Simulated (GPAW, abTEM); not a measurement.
## Janus SnSeS monolayer: independent atoms against a DFT potential

Question: image and diffraction simulations usually add up neutral spherical atoms. How large is the error for a Janus SnSeS monolayer, in scanning-probe images and phase-contrast images?

The sheet lies in the middle of a cell with vacuum above and below. All numbers are calculated.

### 1. Find the equilibrium geometry

The density hangs on the geometry, so the atoms and the in-plane cell are relaxed first, with the symmetry held. The cutoff is set higher than for the density because stress converges slowly with plane waves.

Settings: GPAW 26.7.0, PBE, 750 eV, 7×7×1 k-points, Fermi–Dirac width 0.05 eV, BFGS to 0.02 eV/Å.

```text
cell
1.0
     3.870000000    0.000000000    0.000000000
    -1.935000000    3.351518313    0.000000000
     0.000000000   -0.000000000   12.400000000
Sn Se S
1 1 1
Direct
0.000000000 0.000000000 0.500000000
0.666666667 0.333333333 0.629032258
0.333333333 0.666666667 0.370967742
```

```console
$ OMP_NUM_THREADS=1 mpirun -n 4 gpaw python run.py > gpaw.log
```

```text
BFGS:    0      -12.560849        1.277946
BFGS:    1      -12.609378        1.040134
BFGS:    2      -12.696182        0.580214
BFGS:    3      -12.702626        0.251595
BFGS:    4      -12.705763        0.132425
BFGS:    5      -12.707453        0.025824
BFGS:    6      -12.707491        0.015287
cell  3.7854 3.7854 12.4000  90.00 90.00 120.00
volume 153.880 A^3, largest force 0.015 eV/A, largest stress 0.04 GPa
```

After 6 steps the area has changed by -4.3 % and the energy by -0.147 eV; the largest stress left is 0.04 GPa (averaged over the vacuum too). It took 78 s on 4 cores of Arm Neoverse N1 (shared host), peak memory 1.2 GiB.

Shortest distances after relaxation: S–Sn 2.626 Å, Se–Sn 2.714 Å, S–Se 3.764 Å, S–S 3.785 Å.

### 2. The all-electron density

Fast electrons feel the potential of the nuclei and of all the electrons, so the PAW density is rebuilt with its core regions. Subtracting spherical free atoms from the same code cancels the cores and leaves the deformation density Δρ, the part due to bonding.

Settings: PBE, 600 eV, 8×8×1 k-points, Fermi–Dirac width 0.05 eV; primitive cell of 3 atoms.

```console
$ OMP_NUM_THREADS=1 mpirun -n 4 gpaw python run.py > gpaw.log
```

```text
|iter:   1|       0s |  -13.055281 | +0.16 |       |
|iter:   2|       1s |  -12.981745 | -1.60 | -1.17 |
|iter:   3|       2s |  -12.727865 | -1.65 | -1.22 |
...
|iter:   9|       8s |  -12.705419c| -6.15 | -3.86 |
|iter:  10|       9s |  -12.705420c| -6.98 | -4.49c|
|iter:  11|      10s |  -12.705420c| -7.54c| -5.12c|
```

```text
grid (48, 48, 144)  electrons 100.000  moved by bonding 0.655 e
deformation density beyond 0.5 A of the nuclei: max 0.116, min -0.086 e/A^3
atom        x       y       z   Voronoi charge  moment
Sn1    0.0000  0.0000  0.4959      0.326       0.00
Se2    0.6667  0.3333  0.6256     -0.139       0.00
S 3    0.3333  0.6667  0.3785     -0.187       0.00
mean inner potential of superposed free atoms 7.247 V
total magnetic moment 0.000 muB
```

Deformation density in a plane through the shortest contact of the Sn atom at the origin, in 0.01 e/Å³ (clipped at ±99); x from -1.6 to 4.2 Å, y from 2.4 down to -2.4 Å:

```text
  3  10   6   .   .  -4  -1  -1  -1   0   0   0   0   0   0   0
  0   4   4   2   5   3   1   0  -1  -1   0   0   0   0   0   0
 -1   1   4   8  12   8   2   0  -1  -1  -1   0   0   0   0   0
  0   0   0   4   6   3  -1  -1  -1   0  -1   0   0   0   0   0
  2   0  -4  -6  -4  -6  -5  -1   2   1  -1   1   3   1   0   0
  6   3  -6  -1   .   1  -6   1   8   5  -3   .   6   2   0   0
 10   6  -4   .   .   .  -2   3  11   8   .   .   .   0   0   0
  8   4  -5  -1   .   1  -6   1   8   5  -3   .  -1  -1  -1  -1
  3   1  -3  -6  -4  -5  -4  -1   2   4   6   9   7   2   0  -1
  0   0   0   3   5   4   1   0   0   2   7  10   7   2  -1  -1
 -1   0   2   7  10   8   4   1  -1  -1  -1   0  -1  -3  -2   0
 -1  -1   1   2   2   1   3   4   1  -5  -5   1  -3  -7  -1   4
 -1  -1  -1  -2   .  -5   1   8   5  -4   3   .   .  -4   2  10
```

Atoms in or within 0.15 Å of the plane: Sn (0.0, 0.0), S (2.6, 0.0) Å. Dots mark points within about 0.45 Å of a nucleus; large values next to them are atomic features.

S gains most (-0.19 e) and Sn loses most (+0.33 e), as electronegativity suggests. Such charges fall far short of formal ones, since overlapping free atoms already put density on their neighbours. Along the shortest contact from the Sn atom at the map's origin, Sn–S at 2.63 Å, Δρ is +0.08 e/Å³ at the midpoint and highest, +0.12, 1.65 Å from Sn (points within 0.5 Å of a nucleus left out): a bond charge, the mark of covalency, pulled towards S. At the midpoints of other shortest contacts it is +0.09 (Sn–Se, 2.71 Å) e/Å³. Point values carry grid noise of about 0.01 e/Å³. The printed inner potential is divided by a volume that includes the vacuum. The run needed 11 iterations, 17 s.

### 3. Which functional?

The same geometry is run with other functionals, to see whether the bonding signal is larger than the spread between approximations. Free atoms are LDA for LDA and PBE otherwise; meta-GGAs and hybrids keep PBE cores. Any other changed setting is in the row's label.

| run | q(S) (e) | moved (e) | time |
| --- | --- | --- | --- |
| PBE | -0.187 | 0.655 | 17 s |
| LDA | -0.173 | 0.607 | 17 s |
| r2SCAN | -0.213 | 0.738 | 1.9 min |

The charge moved by bonding spans 0.607 to 0.738 e. Times are from shared hosts.

### 4. Scanning probe: integrated centre of mass and ABF

The integrated centre-of-mass signal follows the projected potential of a thin sample, so it responds to any shift of charge; annular bright field is given beside it. The probe is focused on the sheet.

Settings: abTEM 1.0.9, 60 kV, 4×2×1 cells, grid 112×96, 12 slices, atoms at rest, semi-angle 35 mrad, ABF 18–35 mrad, Gaussian source blur σ = 0.35 Å; iCOM in arbitrary units. Columns, named by their atoms per repeat: Sn (0.00, 0.00), Se (1.89, 1.09), S (0.00, 2.19), void (3.15, 3.28) Å; 'void' is a point in the widest open channel.

```csv
column,"iCOM − void, atoms",bonded,change (%),"ABF, atoms (%)",bonded (%)
Sn,0.0249,0.0255,+2.3,67.77,67.74
Se,0.0161,0.0160,-0.7,69.09,69.09
S,0.0095,0.0093,-2.9,70.70,70.70
```

Against the void, S changes by -2.9 % and Sn by +2.3 %. The order follows the charges (means per atom -0.19 and +0.33 e): this fits screening by gained electrons and unscreening by lost ones, though Voronoi charges are only a rough guide. At these points the largest ABF change is 0.029 % of the beam. Time: 11 s.

### 5. Phase-contrast images through focus

Defocus sets how strongly, and with which sign, the lens passes each spatial frequency; bonding changes the potential mostly at the lowest ones. Defocus counts from the exit plane, 5.4 Å below the sheet's middle.

Settings: abTEM 1.0.9, 60 kV, 3×2×1 cells, grid 144×164, 12 slices, atoms at rest, Cs -15 μm, focal spread 40 Å, aperture 35 mrad; positive defocus is underfocus. Intensity relative to vacuum, independent atoms / with bonding. Columns, named by their atoms per repeat: Sn (0.00, 0.00), Se (1.89, 1.09), S (0.00, 2.19), void (3.15, 3.28) Å; 'void' is a point in the widest open channel.

| defocus (Å) | Sn | Se | S | void |
| --- | --- | --- | --- | --- |
| -200 | 1.128 / 1.133 | 1.028 / 1.026 | 0.937 / 0.935 | 0.963 / 0.963 |
| -130 | 1.023 / 1.033 | 0.917 / 0.914 | 0.827 / 0.821 | 1.017 / 1.017 |
| -50 | 1.022 / 1.028 | 0.992 / 0.991 | 0.997 / 0.993 | 0.977 / 0.977 |
| 130 | 0.712 / 0.705 | 0.771 / 0.773 | 0.816 / 0.820 | 1.095 / 1.096 |
| 200 | 1.239 / 1.240 | 1.216 / 1.217 | 1.180 / 1.181 | 0.873 / 0.873 |

The largest change at any listed point, and its share of that image's contrast range (maximum minus minimum): 0.005 (3 %) at -200 Å, 0.010 (4 %) at -130 Å, 0.006 (9 %) at -50 Å, 0.007 (2 %) at 130 Å, 0.001 (0 %) at 200 Å.

### 6. Answer

Putting the DFT potential in place of independent atoms changes iCOM column contrast by -2.9 to +2.3 % and phase contrast by up to 9 % of its range. The shortest bond, Sn–S, has Δρ = +0.08 e/Å³ at its midpoint, a covalent bond charge. Limits: the bonding term is static and added to Lobato atoms; no inelastic scattering; no dipole correction for the polar sheet.

[Outputs are excerpts: Python notices, other lines and further rows are left out; steps that failed or that the build refused (PBEsol, TPSS) are not shown.]

[Logs are printed without paths, hosts, clocks, repeated set-up lines and the standing remarks that a program may print on its own settings, such as how far it seeks lower states.]
